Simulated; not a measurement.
# Pb on Ti(0001), fcc start, 2x2 cell: photoemission fingerprints, part 7 of 7

Aim: how the adsorbate changes the work function, the valence spectrum and the core levels in Pb on Ti(0001), fcc start, 2x2 cell.

DFT, PBE, plane-wave PAW, default files, scalar-relativistic.

So far, work function, upper face (eV): step 2 (the clean face) 4.41; step 3 (relaxation) 4.40; step 4 (bands by layer) 4.40; step 7 (before relaxation) 4.62.

## Step 8: Spin texture

This step: DFT, PBE, plane-wave PAW, default files, with spin-orbit coupling.

With spinors each state has a spin direction, which spin-resolved photoemission measures; a small grid round the zone centre shows its winding.

The input, input.yaml:

```yaml
crystal:
  lattice:
    - [5.88, 0.0, 0.0]
    - [2.94, 5.0922293743, 0.0]
    - [0.0, 0.0, 23.825]
  atoms:
    - { symbol: Pb, position: [0.3341184431, 0.3323022707, 0.7064581186] }
    - { symbol: Ti, position: [0.000254917, -0.0003698064, 0.6119324189] }
    - { symbol: Ti, position: [0.4943913973, 0.0114089757, 0.6039557476] }
    - { symbol: Ti, position: [0.0121902094, 0.4936761168, 0.6040048443] }
    - { symbol: Ti, position: [0.4943456887, 0.4937011883, 0.6039935137] }
    - { symbol: Ti, position: [0.8362520915, 0.3276669778, 0.5144904126] }
    - { symbol: Ti, position: [0.3335311985, 0.3330548061, 0.5090917302] }
    - { symbol: Ti, position: [0.8362835379, 0.8356549605, 0.5144725148] }
    - { symbol: Ti, position: [0.328206229, 0.8356769805, 0.5144657575] }
    - { symbol: Ti, position: [0.0, 0.0, 0.412381952] }
    - { symbol: Ti, position: [0.5, 0.0, 0.412381952] }
    - { symbol: Ti, position: [0.0, 0.5, 0.412381952] }
    - { symbol: Ti, position: [0.5, 0.5, 0.412381952] }
    - { symbol: Ti, position: [0.833333333, 0.333333333, 0.314795383] }
    - { symbol: Ti, position: [0.333333333, 0.333333333, 0.314795383] }
    - { symbol: Ti, position: [0.833333333, 0.833333333, 0.314795383] }
    - { symbol: Ti, position: [0.333333333, 0.833333333, 0.314795383] }
kpoints:
  mp_grid: { grid: [6, 6, 1] }
  band_path:
    path:
      - [-0.2339578, -0.3195923, 0.0]
      - [-0.1754683, -0.2903475, 0.0]
      - [-0.1169789, -0.2611028, 0.0]
      - [-0.0584894, -0.2318581, 0.0]
      - [0.0, -0.2026134, 0.0]
      - [0.0584894, -0.1733686, 0.0]
      # [... 73 more points ...]
      - [0.1754683, 0.2903475, 0.0]
      - [0.2339578, 0.3195923, 0.0]
    npoints: 1
scf:
  occupations: { method: fermi_dirac, width: 0.05 }
  n_extra_bands: 40
hamiltonian:
  xc: pbe
  pseudopotentials: { kind: paw_fr }
output:
  forces: true
  write_potential: true
  volumetric_format: []
  fatbands: true
efield:
  axis: 3
  dipole_correction: true
magnetization:
  noncollinear: true
  spin_orbit: true
```

The run is started by

```console
$ dft run input.yaml --threads 8 --pin off --max-ram 20480MiB --backend cpu --events-out ev --progress --plain --runs-dir out
```

Numbers of over 12 decimals in the logs are rounded to 6 here.

The log of the run:

```text
scf.n_extra_bands = 40 over 206 filled bands (N_el = 206.0): the run solves 246 bands
Engine: dft, aarch64-unknown-linux-gnu
Pseudopotentials: kind: paw_fr
Pseudopotential: Pb, paw_fr, valence charge 14, recommended cutoff 420 eV (normal), Pb.paw#standard-fr
Pseudopotential: Ti, paw_fr, valence charge 12, recommended cutoff 420 eV (normal), Ti.paw#standard-fr
Functional definition: PBE
  parameter kappa = 0.804
  parameter beta = 0.066725
  exchange = pbe_x(kappa = kappa, mu = beta*pi^2/3)
  correlation = pbe_c(beta = beta)
non-collinear run that drives no moment, with spin-orbit: no starting moment large enough to seed its density (crystal.atoms[].spin), no starting occupations that ask for one, no magnetisation constraint and no magnetic field, so the semilocal B_xc is pinned to zero
Crystal: 17 atoms, lattice volume = 713.376 Å³
Basis set: ecut = 420 eV, 13915 PW (Γ), exchange–correlation on 80×80×320 points (8 copies of the dense FFT grid, shifted against one another)
Bands: 246, of which v1, the nominal top of the filled ones, is band 206 counted from 1 (205 counted from 0)
Symmetry: 1 space group operations + 1 with time reversal
Space group: P1 (ITA 1), of the structure as read, at distance tolerance 8.9e-5 Å
k-points: 20 of 36 (time reversal used)
Projection manifold: j_resolved (fully-relativistic pseudo-atomic orbitals)
Non-local potential: Pb, projectors of the file, l = 0: 2, l = 1: 4, l = 2: 4, l = 3: 4
Non-local potential: Ti, projectors of the file, l = 0: 3, l = 1: 4, l = 2: 6, l = 3: 2
PAW form: soft (Blöchl's): semilocal exchange-correlation on the pseudo side does not see the compensation charge
PAW one-centre angular grid: Pb, 590 points (default); XC on 96 Gauss nodes
PAW one-centre angular grid: Ti, 590 points (default); XC on 96 Gauss nodes
Initial density: superposition of atomic densities (neutral atoms: chi_scale 0, normalization atom)
Initial wavefunctions: pseudopotential atomic-orbital guess
Functional: x = pbe(κ = 0.804, μ = 0.219515), c = pbe(β = 0.066725)
SCF iter   1: F=—  HF=-51948.862472 eV  |F-HF|=—  |Δ(HF+E_count)|=         —  Δρ=5.46e-2  dr2=3.20e2  dr2_m=0.00e0 (ungated)  ethr=3.10e-3  |M|=0.00e0 ∫|m|=0.00e0 μB  |m|>n=0.0e0 m-floor=0.0e0 τ_xc=0.0e0  β_m=1.00  p=0.000 e·Å  D=2.56e-7 V/Å  ΔV_dip=-0.00 eV  dr2_dipole=4.86e-1  V_vac-E_F(+/−)=7.91/7.91 eV  ⟨swp⟩=10.4  Hψ=28274  notcnv=0
efield: sawtooth ramp at fractional position 0.9606 (placed from the atoms, in the widest stretch of the axis that holds none; the zero of the levels goes with the place), width 0.1000; the density the first Hamiltonian is built on has a dipole p = 0.000 e·Å; the dipole correction subtracts the counter field D = 2.56e-7 V/Å, which shifts the + side's vacuum level by -0.00 eV against the − side's; the planar-averaged density in the ramp window peaks in size at 9.1e-6 e/Å³
[...]
SCF iter   3: F=—  HF=-51934.774876 eV  |F-HF|=—  |Δ(HF+E_count)|=    5.59e0  Δρ=9.87e-3  dr2=7.35e0  dr2_m=0.00e0 (ungated)  ethr=3.10e-3  |M|=0.00e0 ∫|m|=0.00e0 μB  |m|>n=0.0e0 m-floor=0.0e0 τ_xc=0.0e0  β_m=0.74  p=0.046 e·Å  D=1.18e-2 V/Å  ΔV_dip=-0.28 eV  dr2_dipole=2.49e0  V_vac-E_F(+/−)=5.04/5.32 eV  ⟨swp⟩=6.8  Hψ=14019  notcnv=0
SCF iter   4: F=—  HF=-51934.469167 eV  |F-HF|=—  |Δ(HF+E_count)|=   3.06e-1  Δρ=3.47e-3  dr2=1.83e-1  dr2_m=0.00e0 (ungated)  ethr=3.10e-3  |M|=0.00e0 ∫|m|=0.00e0 μB  |m|>n=0.0e0 m-floor=0.0e0 τ_xc=0.0e0  β_m=0.81  p=0.055 e·Å  D=1.39e-2 V/Å  ΔV_dip=-0.33 eV  dr2_dipole=6.60e-2  V_vac-E_F(+/−)=4.42/4.75 eV  ⟨swp⟩=2.5  Hψ=6056  notcnv=0
SCF iter   5: F=—  HF=-51934.474210 eV  |F-HF|=—  |Δ(HF+E_count)|=   5.04e-3  Δρ=1.45e-3  dr2=5.48e-2  dr2_m=0.00e0 (ungated)  ethr=8.90e-5  |M|=0.00e0 ∫|m|=0.00e0 μB  |m|>n=0.0e0 m-floor=0.0e0 τ_xc=0.0e0  β_m=0.78  p=0.030 e·Å  D=7.69e-3 V/Å  ΔV_dip=-0.18 eV  dr2_dipole=5.31e-3  V_vac-E_F(+/−)=4.39/4.57 eV  ⟨swp⟩=8.3  Hψ=11656  notcnv=0
SCF iter   6: F=—  HF=-51934.473735 eV  |F-HF|=—  |Δ(HF+E_count)|=   4.75e-4  Δρ=6.69e-4  dr2=2.00e-2  dr2_m=0.00e0 (ungated)  ethr=2.66e-5  |M|=0.00e0 ∫|m|=0.00e0 μB  |m|>n=0.0e0 m-floor=0.0e0 τ_xc=0.0e0  β_m=0.75  p=0.020 e·Å  D=5.05e-3 V/Å  ΔV_dip=-0.12 eV  dr2_dipole=6.42e-3  V_vac-E_F(+/−)=4.41/4.53 eV  ⟨swp⟩=2.2  Hψ=7466  notcnv=0
SCF iter   7: F=—  HF=-51934.473717 eV  |F-HF|=—  |Δ(HF+E_count)|=   1.76e-5  Δρ=2.31e-4  dr2=1.82e-3  dr2_m=0.00e0 (ungated)  ethr=9.68e-6  |M|=0.00e0 ∫|m|=0.00e0 μB  |m|>n=0.0e0 m-floor=0.0e0 τ_xc=0.0e0  β_m=0.75  p=0.013 e·Å  D=3.39e-3 V/Å  ΔV_dip=-0.08 eV  dr2_dipole=3.44e-4  V_vac-E_F(+/−)=4.42/4.50 eV  ⟨swp⟩=2.4  Hψ=6718  notcnv=0
SCF iter   8: F=—  HF=-51934.473748 eV  |F-HF|=—  |Δ(HF+E_count)|=   3.04e-5  Δρ=1.56e-4  dr2=9.77e-4  dr2_m=0.00e0 (ungated)  ethr=8.81e-7  |M|=0.00e0 ∫|m|=0.00e0 μB  |m|>n=0.0e0 m-floor=0.0e0 τ_xc=0.0e0  β_m=0.75  p=0.012 e·Å  D=2.96e-3 V/Å  ΔV_dip=-0.07 eV  dr2_dipole=1.71e-4  V_vac-E_F(+/−)=4.41/4.48 eV  ⟨swp⟩=3.0  Hψ=7025  notcnv=0
SCF iter   9: F=—  HF=-51934.473788 eV  |F-HF|=—  |Δ(HF+E_count)|=   4.00e-5  Δρ=5.46e-5  dr2=6.88e-5  dr2_m=0.00e0 (ungated)  ethr=4.74e-7  |M|=0.00e0 ∫|m|=0.00e0 μB  |m|>n=0.0e0 m-floor=0.0e0 τ_xc=0.0e0  β_m=0.69  p=0.009 e·Å  D=2.31e-3 V/Å  ΔV_dip=-0.06 eV  dr2_dipole=8.34e-6  V_vac-E_F(+/−)=4.41/4.46 eV  ⟨swp⟩=2.0  Hψ=6627  notcnv=0
SCF iter  10: F=—  HF=-51934.473903 eV  |F-HF|=—  |Δ(HF+E_count)|=   1.15e-4  Δρ=2.41e-5  dr2=1.43e-5  dr2_m=0.00e0 (ungated)  ethr=3.34e-8  |M|=0.00e0 ∫|m|=0.00e0 μB  |m|>n=0.0e0 m-floor=0.0e0 τ_xc=0.0e0  β_m=0.67  p=0.008 e·Å  D=2.02e-3 V/Å  ΔV_dip=-0.05 eV  dr2_dipole=1.38e-6  V_vac-E_F(+/−)=4.41/4.46 eV  ⟨swp⟩=3.5  Hψ=9306  notcnv=0
SCF iter  11: F=—  HF=-51934.473905 eV  |F-HF|=—  |Δ(HF+E_count)|=   2.48e-6  Δρ=8.13e-6  dr2=1.12e-6  dr2_m=0.00e0 (ungated)  ethr=6.94e-9  |M|=0.00e0 ∫|m|=0.00e0 μB  |m|>n=0.0e0 m-floor=0.0e0 τ_xc=0.0e0  β_m=0.70  p=0.007 e·Å  D=1.89e-3 V/Å  ΔV_dip=-0.05 eV  dr2_dipole=4.54e-9  V_vac-E_F(+/−)=4.41/4.46 eV  ⟨swp⟩=2.0  Hψ=5872  notcnv=0
SCF iter  12: F=—  HF=-51934.473906 eV  |F-HF|=—  |Δ(HF+E_count)|=   5.51e-7  Δρ=3.53e-6  dr2=1.39e-7  dr2_m=0.00e0 (ungated)  ethr=5.44e-10  |M|=0.00e0 ∫|m|=0.00e0 μB  |m|>n=0.0e0 m-floor=0.0e0 τ_xc=0.0e0  β_m=0.76  p=0.007 e·Å  D=1.85e-3 V/Å  ΔV_dip=-0.04 eV  dr2_dipole=3.68e-9  V_vac-E_F(+/−)=4.41/4.45 eV  ⟨swp⟩=3.0  Hψ=6957  notcnv=0
```

Run time: 13 min. Hardware: 8 threads of Arm Neoverse V2, shared host; peak memory 16 GiB.

Residual by cycle:

cycle, log10 residual and a bar from the least value:
```
        1        2.5 ##############################
        2        2.2 #############################
        3        0.9 #########################
        4       -0.7 ####################
        5       -1.3 ##################
        6       -1.7 #################
        7       -2.7 #############
        8       -3.0 ############
        9       -4.2 #########
       10       -4.8 ######
       11       -6.0 ###
       12       -6.9
```

The run was cut off at its time limit.

After 12 cycles the residual stands at 1.4e-7.

## Step 9: Outcome

```
work function                                                                 : 4.40 eV (other face 4.46 eV)
change from the clean face                                                    : -0.01 eV
Ti 3d centre of the filled part above −10 eV, from the plotted curve, layer 1 : -1.24 eV
Ti 3d centre of the filled part above −10 eV, from the plotted curve, layer 3 : -1.31 eV
Ti core shifts among the listed atoms, from the last listed one               : -0.05 to +0.00 eV
```

**Reading.** The Fermi level of Pb on Ti(0001), fcc start, 2x2 cell lies 4.40 eV (other face 4.46 eV) below the vacuum, a change of -0.01 eV from the clean face. Only the strongest levels a point were stored, too few to count surface states. The group slid 1.7 Å sideways from its starting site. After relaxation Pb1 stands 2.39 Å above the top layer, bonded to 3 Ti atoms at 2.94 Å. The bare lower face differs from the lower face of the clean 1×1 slab by 0.03 eV, a measure of the error from mesh and slab. Core shifts: Ti -0.05 to +0.00 eV. At 21.2 eV the valence spectrum has its highest listed peak within 10.8 eV at 0.9 eV (Ti 3d). At 1486.7 eV the valence spectrum has its highest listed peaks within 13 eV at 0.9 eV (Ti 3d), 2.1 eV (Ti 4s), 2.9 eV (Ti 4s), 3.6 eV (Ti 4s) and 8.0 eV (Pb 6s), and the deeper Pb 5d line at 16.4 eV is higher still (without the spin–orbit splitting that a measurement shows). The shell named is the one with most of the intensity, cross sections included, not always the one with most states there. With the starting positions, the work function moves from 4.40 to 4.62 eV. Semilocal functionals put filled localised shells such as Pb 5d too near the top of the filled states. Spin–orbit coupling is left out, which matters for the heavy atoms here. The slab's own atoms span 7.1 Å, so bulk bands appear as a few quantum-well levels, and states of the two faces can mix. The program warns of density or levels in the vacuum in some of these runs, so vacuum levels and energy differences can be a little off.

[Logs are printed without paths, hosts, clocks, repeated set-up lines and the standing remarks that a program may print on its own settings, such as how far it seeks lower states.]

[Hosts, paths, dates, database ids (printed as entryN), source tags and the programs' standing remarks are cut or masked in the printed files.]

[Maps of the electrostatic potential energy from the program leave out the sawtooth potential of an applied field or a dipole correction, so their vacuum need not be flat; work functions include it.]
